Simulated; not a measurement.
## AlAs wire along [110], 2 atoms a period, H-terminated: bands by functional and under strain

Wanted: the relaxed geometry and the bands of the AlAs wire along [110], 2 atoms a period, H-terminated.

Main program and level: unnamed code; DFT PBE, plane waves, PAW; relaxation of a wire's period, in the first sound run; inputs show where later runs differ.

## Step 1: Starting point

The cell holds 6 atoms: 4 H, 1 Al and 1 As. Cell: a = 10.034 Å, b = 9.364 Å, c = 4.052 Å, α = 90.0°, β = 90.0°, γ = 90.0°. Vacuum lies along a and b. The structure's axis is c.

## Step 2: The relaxed wire

Band widths follow the bond lengths, so the wire is relaxed first. The atoms and the third cell vector are free; the box across stays fixed as vacuum. A Fermi-Dirac smearing is set since the result may be a metal. The pressure printed is a third of the stress's trace over the whole box, vacuum included; only the stress along the axis is relaxed.

Input file input.yaml:

```yaml
crystal:
  lattice:
    - [10.034, 0.0, 0.0]
    - [0.0, 9.364, 0.0]
    - [0.0, 0.0, 4.0517218562]
  atoms:
    - { symbol: H, position: [0.338847917, 0.363092695, 0.0] }
    - { symbol: Al, position: [0.429184764, 0.499989282, 0.0] }
    - { symbol: As, position: [0.571949364, 0.499989282, 0.5] }
    - { symbol: H, position: [0.661135424, 0.364836601, 0.5] }
    - { symbol: H, position: [0.661135424, 0.635141962, 0.5] }
    - { symbol: H, position: [0.338847917, 0.636885868, 0.0] }
kpoints:
  mp_grid: { grid: [1, 1, 20] }
scf:
  occupations: { method: fermi_dirac, width: 0.05 }
hamiltonian:
  xc: pbe
relax:
  cell: { fix: [a, b, alpha, beta, gamma] }
  max_steps: 60
```

Run with:

```sh
$ dft run input.yaml --threads 4 --pin off --max-ram 16384MiB --backend cpu --events-out ev --progress --plain --runs-dir out
```

Numbers of over 12 decimals in the logs are rounded to 6 here.

The program printed:

```text
Engine: dft, x86_64-unknown-linux-gnu
Pseudopotentials: kind: paw
Pseudopotential: H, paw, valence charge 1, recommended cutoff 420 eV (normal), H.paw
Pseudopotential: Al, paw, valence charge 3, recommended cutoff 420 eV (normal), Al.paw
Pseudopotential: As, paw, valence charge 15, recommended cutoff 420 eV (normal), As.paw
Functional definition: PBE
  parameter kappa = 0.804
  parameter beta = 0.066725
  exchange = pbe_x(kappa = kappa, mu = beta*pi^2/3)
  correlation = pbe_c(beta = beta)
Crystal: 6 atoms, lattice volume = 380.693 Å³
Basis set: ecut = 420 eV, 7427 PW (Γ), exchange–correlation on 144×128×60 points (8 copies of the dense FFT grid, shifted against one another)
Bands: 17, of which v1, the nominal top of the filled ones, is band 11 counted from 1 (10 counted from 0)
Symmetry: 4 space group operations
Space group: Pmm2 (ITA 25), of the structure as read, at distance tolerance 7.2e-5 Å
k-points: 11 of 20
Non-local potential: H, projectors of the file, l = 0: 2, l = 1: 1
Non-local potential: Al, projectors of the file, l = 0: 2, l = 1: 2, l = 2: 1
Non-local potential: As, projectors of the file, l = 0: 2, l = 1: 2, l = 2: 3, l = 3: 1
PAW form: soft (Blöchl's): semilocal exchange-correlation on the pseudo side does not see the compensation charge
PAW one-centre angular grid: H, 110 points (default); XC on 64 Gauss nodes
PAW one-centre angular grid: Al, 110 points (default); XC on 64 Gauss nodes
PAW one-centre angular grid: As, 590 points (default); XC on 64 Gauss nodes
Initial density: superposition of atomic densities (neutral atoms: chi_scale 0, normalization atom), corrected by the library's trained network
Initial wavefunctions: pseudopotential atomic-orbital guess
Functional: x = pbe(κ = 0.804, μ = 0.219515), c = pbe(β = 0.066725)
SCF iter   1: F=—  HF=-5456.472514 eV  |F-HF|=—  |Δ(HF+E_count)|=         —  Δρ=2.12e-3  dr2=5.79e-2  ethr=1.77e-3  ⟨swp⟩=6.8  Hψ=1249  notcnv=0
preconditioner: auto → Resta (q_TF=auto, 1.696 Å⁻¹)  ε∞=1.5  [insulator: Δε(μ)=4.032 eV  Ē_g=9.327 eV  σ=0.050 eV  W_gap=1.00  n_scr=30 (ndim 8)  ℏωp=6.6 eV  f_vac=0.686  D(μ)=0.00/eV (n_scr^D=0)  ε∞_Penn≈1.5  vacuum switching on, ρ_ref=6.3e-3 e/Å³]
SCF iter   2: F=—  HF=-5456.458545 eV  |F-HF|=—  |Δ(HF+E_count)|=   1.40e-2  Δρ=6.21e-4  dr2=2.80e-3  ethr=2.63e-4  ⟨swp⟩=3.4  Hψ=408  notcnv=0  defer=13
SCF iter   3: F=—  HF=-5456.461051 eV  |F-HF|=—  |Δ(HF+E_count)|=   2.51e-3  Δρ=2.95e-4  dr2=4.91e-4  ethr=1.27e-5  ⟨swp⟩=2.5  Hψ=275  notcnv=0  defer=13
SCF iter   4: F=—  HF=-5456.462589 eV  |F-HF|=—  |Δ(HF+E_count)|=   1.54e-3  Δρ=4.93e-5  dr2=1.24e-5  ethr=2.23e-6  ⟨swp⟩=2.6  Hψ=290  notcnv=0  defer=13
SCF iter   5: F=—  HF=-5456.462647 eV  |F-HF|=—  |Δ(HF+E_count)|=   5.80e-5  Δρ=1.17e-5  dr2=4.93e-7  ethr=5.62e-8  ⟨swp⟩=2.0  Hψ=337  notcnv=0  defer=13
SCF iter   6: F=-5456.462648 eV  HF=-5456.462648 eV  |F-HF|=3.19e-8  |Δ(HF+E_count)|=   7.50e-7  Δρ=4.03e-6  dr2=7.00e-8  ethr=4.55e-10  ⟨swp⟩=5.0  Hψ=634  notcnv=0
SCF 1 converged in 6 iterations: F = -5456.462648 eV  dr2 = 7.00e-8
  greatest PAW one-centre occupation: 0.999 electrons in one spin orbital (limit 2), on the As atom at site 2 (counted from 0), in its partial waves of l = 2
relax step   1: F+E_penalty+E_count = -5456.46264798 eV  Δ(F+E_penalty+E_count) = +0.000e0 eV  max|allowed force component| = 7.659e-1 eV/Å  Δτ_max = 0.0000 Å  P = +0.077 GPa  Ω = 380.693 Å³  fix = [a, b, alpha, beta, gamma]  reactions: a -0.014, b -0.212 GPa  (6 SCF iters, dr2 threshold 1.00e-7 eV, accepted)
Crystal: 6 atoms, lattice volume = 385.423 Å³
Basis set: ecut = 420 eV, 7527 PW (Γ), exchange–correlation on 144×128×60 points (8 copies of the dense FFT grid, shifted against one another)
Initial density: handed on by an earlier stage of this run
Initial wavefunctions: those handed on with the density
iter 1 solved again at ethr=1.31e-3 eV; its pass at ethr=3.10e-3 eV (dr2=2.89e-1 eV) is discarded
SCF iter   1: F=—  HF=-5456.675608 eV  |F-HF|=—  |Δ(HF+E_count)|=         —  Δρ=7.83e-3  dr2=2.94e-1  ethr=1.31e-3  ⟨swp⟩=1.0  Hψ=1346  notcnv=0
preconditioner: auto → Resta (q_TF=auto, 1.693 Å⁻¹)  ε∞=1.5  [insulator: Δε(μ)=4.152 eV  Ē_g=9.325 eV  σ=0.050 eV  W_gap=1.00  n_scr=30 (ndim 8)  ℏωp=6.6 eV  f_vac=0.691  D(μ)=0.00/eV (n_scr^D=0)  ε∞_Penn≈1.5  vacuum switching on, ρ_ref=6.3e-3 e/Å³]
SCF iter   2: F=—  HF=-5456.600931 eV  |F-HF|=—  |Δ(HF+E_count)|=   7.47e-2  Δρ=3.64e-3  dr2=3.35e-2  ethr=1.31e-3  ⟨swp⟩=3.2  Hψ=352  notcnv=0
SCF iter   3: F=—  HF=-5456.599029 eV  |F-HF|=—  |Δ(HF+E_count)|=   1.90e-3  Δρ=1.06e-3  dr2=2.81e-3  ethr=1.52e-4  ⟨swp⟩=2.5  Hψ=364  notcnv=0  defer=16
SCF iter   4: F=—  HF=-5456.599456 eV  |F-HF|=—  |Δ(HF+E_count)|=   4.27e-4  Δρ=2.14e-4  dr2=1.38e-4  ethr=1.28e-5  ⟨swp⟩=2.1  Hψ=226  notcnv=0  defer=16
SCF iter   5: F=—  HF=-5456.599517 eV  |F-HF|=—  |Δ(HF+E_count)|=   6.01e-5  Δρ=3.37e-5  dr2=4.45e-6  ethr=6.29e-7  ⟨swp⟩=2.5  Hψ=262  notcnv=0  defer=16
SCF iter   6: F=-5456.599518 eV  HF=-5456.599519 eV  |F-HF|=4.22e-7  |Δ(HF+E_count)|=   1.99e-6  Δρ=8.37e-6  dr2=3.92e-7  ethr=2.73e-9  ⟨swp⟩=5.0  Hψ=654  notcnv=0
SCF 2 converged in 6 iterations: F = -5456.599518 eV  dr2 = 3.92e-7
relax step   2: F+E_penalty+E_count = -5456.59951813 eV  Δ(F+E_penalty+E_count) = -1.369e-1 eV  max|allowed force component| = 9.559e-1 eV/Å  Δτ_max = 0.1879 Å  P = -0.127 GPa  Ω = 385.423 Å³  energy of the carried Pulay correction = -6.933e-4 eV  fix = [a, b, alpha, beta, gamma]  reactions: a -0.496, b -0.268 GPa  (6 SCF iters, dr2 threshold 6.00e-7 eV, accepted)
Crystal: 6 atoms, lattice volume = 388.750 Å³
Basis set: ecut = 420 eV, 7551 PW (Γ), exchange–correlation on 144×128×60 points (8 copies of the dense FFT grid, shifted against one another)
iter 1 solved again at ethr=1.15e-4 eV; its pass at ethr=3.10e-3 eV (dr2=2.53e-2 eV) is discarded
SCF iter   1: F=—  HF=-5456.660943 eV  |F-HF|=—  |Δ(HF+E_count)|=         —  Δρ=2.69e-3  dr2=2.61e-2  ethr=1.15e-4  ⟨swp⟩=1.0  Hψ=1240  notcnv=0
preconditioner: auto → Resta (q_TF=auto, 1.691 Å⁻¹)  ε∞=1.5  [insulator: Δε(μ)=4.041 eV  Ē_g=9.417 eV  σ=0.050 eV  W_gap=1.00  n_scr=30 (ndim 8)  ℏωp=6.5 eV  f_vac=0.693  D(μ)=0.00/eV (n_scr^D=0)  ε∞_Penn≈1.5  vacuum switching on, ρ_ref=6.4e-3 e/Å³]
SCF iter   2: F=—  HF=-5456.656182 eV  |F-HF|=—  |Δ(HF+E_count)|=   4.76e-3  Δρ=1.32e-3  dr2=3.94e-3  ethr=1.15e-4  ⟨swp⟩=2.2  Hψ=282  notcnv=0
SCF iter   3: F=—  HF=-5456.656304 eV  |F-HF|=—  |Δ(HF+E_count)|=   1.22e-4  Δρ=3.15e-4  dr2=3.13e-4  ethr=1.79e-5  ⟨swp⟩=2.5  Hψ=242  notcnv=0
SCF iter   4: F=—  HF=-5456.656340 eV  |F-HF|=—  |Δ(HF+E_count)|=   3.63e-5  Δρ=5.18e-5  dr2=1.18e-5  ethr=1.42e-6  ⟨swp⟩=2.0  Hψ=227  notcnv=0
SCF iter   5: F=-5456.656345 eV  HF=-5456.656345 eV  |F-HF|=7.24e-8  |Δ(HF+E_count)|=   4.33e-6  Δρ=6.72e-6  dr2=1.58e-7  ethr=2.73e-9  ⟨swp⟩=3.9  Hψ=729  notcnv=0
SCF 3 converged in 5 iterations: F = -5456.656345 eV  dr2 = 1.58e-7
relax step   3: F+E_penalty+E_count = -5456.65634455 eV  Δ(F+E_penalty+E_count) = -5.683e-2 eV  max|allowed force component| = 6.086e-2 eV/Å  Δτ_max = 0.0781 Å  P = +0.123 GPa  Ω = 388.750 Å³  energy of the carried Pulay correction = -1.176e-3 eV  fix = [a, b, alpha, beta, gamma]  reactions: a +0.035, b +0.088 GPa  (5 SCF iters, dr2 threshold 6.00e-7 eV, accepted)
[...]
relax step   4: F+E_penalty+E_count = -5456.65942698 eV  Δ(F+E_penalty+E_count) = -3.082e-3 eV  max|allowed force component| = 2.344e-2 eV/Å  Δτ_max = 0.0079 Å  P = +0.046 GPa  Ω = 391.514 Å³  energy of the carried Pulay correction = -1.574e-3 eV  fix = [a, b, alpha, beta, gamma]  reactions: a -0.003, b +0.019 GPa  (5 SCF iters, dr2 threshold 2.32e-7 eV, accepted)
[...]
relax step   5: F+E_penalty+E_count = -5456.66033444 eV  Δ(F+E_penalty+E_count) = -9.075e-4 eV  max|allowed force component| = 2.320e-2 eV/Å  Δτ_max = 0.0121 Å  P = +0.003 GPa  Ω = 395.431 Å³  energy of the carried Pulay correction = -2.132e-3 eV  fix = [a, b, alpha, beta, gamma]  reactions: a -0.001, b -0.011 GPa  (6 SCF iters, dr2 threshold 3.76e-8 eV, accepted)
[...]
relax step   6: F+E_penalty+E_count = -5456.66031301 eV  Δ(F+E_penalty+E_count) = +2.143e-5 eV  max|allowed force component| = 2.685e-2 eV/Å  Δτ_max = 0.0068 Å  P = -0.015 GPa  Ω = 395.760 Å³  energy of the carried Pulay correction = -2.179e-3 eV  fix = [a, b, alpha, beta, gamma]  reactions: a -0.035, b +0.012 GPa  (5 SCF iters, dr2 threshold 3.36e-8 eV, accepted)
[...]
relax step   7: F+E_penalty+E_count = -5456.66040596 eV  Δ(F+E_penalty+E_count) = -9.295e-5 eV  max|allowed force component| = 4.214e-4 eV/Å  Δτ_max = 0.0025 Å  P = -0.003 GPa  Ω = 395.638 Å³  energy of the carried Pulay correction = -2.162e-3 eV  fix = [a, b, alpha, beta, gamma]  reactions: a -0.019, b +0.010 GPa  (4 SCF iters, dr2 threshold 4.51e-8 eV, accepted)
Initial wavefunctions: pseudopotential atomic-orbital guess (no wavefunctions were taken with the density)
iter 1 solved again at ethr=1.51e-7 eV; its pass at ethr=3.10e-3 eV (dr2=3.31e-5 eV) is discarded
SCF iter   1: F=—  HF=-5456.661160 eV  |F-HF|=—  |Δ(HF+E_count)|=         —  Δρ=9.45e-5  dr2=1.93e-6  ethr=1.51e-7  ⟨swp⟩=3.0  Hψ=1700  notcnv=0
preconditioner: auto → Resta (q_TF=auto, 1.686 Å⁻¹)  ε∞=1.5  [insulator: Δε(μ)=3.979 eV  Ē_g=9.350 eV  σ=0.050 eV  W_gap=1.00  n_scr=30 (ndim 8)  ℏωp=6.5 eV  f_vac=0.694  D(μ)=0.00/eV (n_scr^D=0)  ε∞_Penn≈1.5  vacuum switching on, ρ_ref=6.3e-3 e/Å³]
SCF iter   2: F=—  HF=-5456.662537 eV  |F-HF|=—  |Δ(HF+E_count)|=   1.38e-3  Δρ=4.77e-5  dr2=4.79e-7  ethr=8.77e-9  ⟨swp⟩=2.0  Hψ=258  notcnv=0
SCF iter   3: F=—  HF=-5456.663216 eV  |F-HF|=—  |Δ(HF+E_count)|=   6.79e-4  Δρ=4.81e-6  dr2=3.68e-8  ethr=2.18e-9  ⟨swp⟩=2.1  Hψ=260  notcnv=0
SCF iter   4: F=—  HF=-5456.663224 eV  |F-HF|=—  |Δ(HF+E_count)|=   7.46e-6  Δρ=1.07e-6  dr2=4.04e-9  ethr=1.67e-10  ⟨swp⟩=2.0  Hψ=308  notcnv=0
SCF iter   5: F=—  HF=-5456.663224 eV  |F-HF|=—  |Δ(HF+E_count)|=   3.56e-7  Δρ=2.92e-7  dr2=3.04e-10  ethr=1.84e-11  ⟨swp⟩=2.0  Hψ=252  notcnv=0
SCF iter   6: F=-5456.663224 eV  HF=-5456.663224 eV  |F-HF|=1.12e-9  |Δ(HF+E_count)|=  9.78e-10  Δρ=6.02e-8  dr2=1.36e-11  ethr=1.00e-12  ⟨swp⟩=5.0  Hψ=593  notcnv=0
SCF 8 converged in 6 iterations: F = -5456.663224 eV  dr2 = 1.36e-11
relax step   8: F+E_penalty+E_count = -5456.66322387 eV  Δ(F+E_penalty+E_count) = -2.818e-3 eV  max|allowed force component| = 7.145e-4 eV/Å  Δτ_max = 0.0000 Å  P = +0.003 GPa  Ω = 395.638 Å³  fix = [a, b, alpha, beta, gamma]  reactions: a -0.016, b +0.013 GPa  stress off target by 1.35e-2 GPa on what of the cell is left free  SCF on the basis re-selected at this cell (its energy is not comparable with the rows above)  (6 SCF iters)
basis re-selected at this cell: Δ(F+E_penalty+E_count) = -2.818e-3 eV, ΔP = +0.007 GPa vs the last step (what re-selecting the basis moved, of the pressure what is left beyond the Pulay correction that the steps carried, after the strain that the cell walked since its last selection, with what the two solves' SCF thresholds leave and, on support functions, any second-order correction that the steps lacked; it is no m [...]
SCF converged after 6 iterations
Free energy (F): -5456.663224 eV
Harris-Foulkes:  -5456.663224 eV  (|F-HF|=1.12e-9)
Internal energy: -5456.663224 eV  (E = F + TS)
E sigma→0 (E₀):  -5456.663224 eV
Fermi energy:    -2.857627 eV
--- Per-component energies (eV) ---
  E_band       = -487.332735
  E_kinetic    = 176.774077
  E_local      = -4704.363987  (includes V_loc(G=0)·N_el)
  E_nonlocal   = -652.994540
  E_hartree    = 2310.087685
  E_xc         = -152.363622
  E_vxc        = -151.036098  (∫ρ·V_xc dr)
  E_paw        = -2305.768767  (= ΣΔE_a)
  E_vpaw       = 224.117248  (= ΣTr[D̂ρ^β])
  E_aug_tail   = -0.004744  (compensation charges beyond the density's cutoff)
  E_ewald      = -128.029326
  E_smearing   = -0.000000  (= −TS)
  E_closure    = -0.000000  (closes the sum)
  Σ components = -5456.663224   (vs F -5456.663224, Δ=0.00e0)
--- Forces (eV/Å), atoms counted from 1 ---
  atom   1  H      0.00036615     0.00046534     0.00000000
  atom   2  Al     0.00026437    -0.00000000     0.00000000
  atom   3  As     0.00038078     0.00000000     0.00000000
  atom   4  H     -0.00068811     0.00071445    -0.00000000
  atom   5  H     -0.00068811    -0.00071445    -0.00000000
  atom   6  H      0.00036615    -0.00046534     0.00000000
  max |Σ_I F_I| component: 1.22e-6 eV/Å
--- Stress (GPa, compression-positive) ---
       -0.016018      -0.000000      -0.000000
       -0.000000       0.012698      -0.000000
       -0.000000      -0.000000       0.013515
  P = ⅓ Tr σ = 0.0034 GPa (0.034 kbar)
--- Relaxed structure (7 steps of the walk, 7 accepted, 1 SCFs on fresh bases) ---
  F+E_penalty+E_count = -5456.66322387 eV   max|allowed force component| = 7.145e-4 eV/Å   (the final SCF, on the basis selected at the relaxed cell)
  cell:  # Å, volume = 395.6377 Å³
    - [10.034, 0, 0]
    - [0, 9.364, 0]
    - [0, 0, 4.210776]
  atoms:
    - { symbol: H, position: [0.348032, 0.349565, 0.0] }
    - { symbol: Al, position: [0.422466, 0.499989, 0] }
    - { symbol: As, position: [0.561290, 0.499989, 0.500000] }
    - { symbol: H, position: [0.660640, 0.378138, 0.500000] }
    - { symbol: H, position: [0.660640, 0.621841, 0.500000] }
    - { symbol: H, position: [0.348032, 0.650413, 0] }
```

The job ended after 14 s (4 threads of Intel Xeon Platinum 8488C (Sapphire Rapids), shared host; peak memory 0.64 GiB).

Step by step:

```
step  energy less that of the first step (eV)  largest force component (eV/Å)  pressure (GPa)  volume (Å³)
   1                                   0.0000                          0.7659            0.08       380.69
   2                                  -0.1369                          0.9559           -0.13       385.42
   3                                  -0.1937                          0.0609            0.12       388.75
   4                                  -0.1968                          0.0234            0.05       391.51
   5                                  -0.1977                          0.0232            0.00       395.43
   6                                  -0.1977                          0.0268           -0.02       395.76
   7                                  -0.1978                          0.0004            0.00       395.64
  8*                                  -0.2006                          0.0007            0.00       395.64
```

Relaxation steps marked * repeat the geometry before them on a plane-wave basis chosen anew for their cell, so energy and pressure can jump there.

Forces are held to the 4 operations that the run works with; a distortion that breaks them can't arise in this run.

```
cell as run  before  after  change
      c (Å)   4.052  4.211  +3.9 %
```

The atoms that moved most (Å, along periodic axes as changes of fractional coordinates times the final cell, across vacuum about the mean position):

```
atom      dx      dy     dz  length
  H6   0.092   0.127  0.000   0.157
  H1   0.092  -0.127  0.000   0.157
  H4  -0.005   0.125  0.000   0.125
  H5  -0.005  -0.125  0.000   0.125
 As3  -0.107   0.000  0.000   0.107
 Al2  -0.067   0.000  0.000   0.067
```

Final coordinates:

```xyz
6
Lattice="10.0340 0.0000 0.0000 0.0000 9.3640 0.0000 0.0000 0.0000 4.2108" Properties=species:S:1:pos:R:3
H     3.4922    3.2733    0.0000
Al    4.2390    4.6819    0.0000
As    5.6320    4.6819    2.1054
H     6.6289    3.5409    2.1054
H     6.6289    5.8229    2.1054
H     3.4922    6.0905    0.0000
```

Numbers from this step:

```yaml
cell_length_along_the_wire: 4.211 Å
```

The cell's length comes to 4.211 Å with spin left out.

(Continued in part 2 of 3.)

[Logs are printed without paths, hosts, clocks, repeated set-up lines and the standing remarks that a program may print on its own settings, such as how far it seeks lower states.]

[Hosts, paths, dates, database ids (printed as entryN), source tags and the programs' standing remarks are cut or masked in the printed files.]
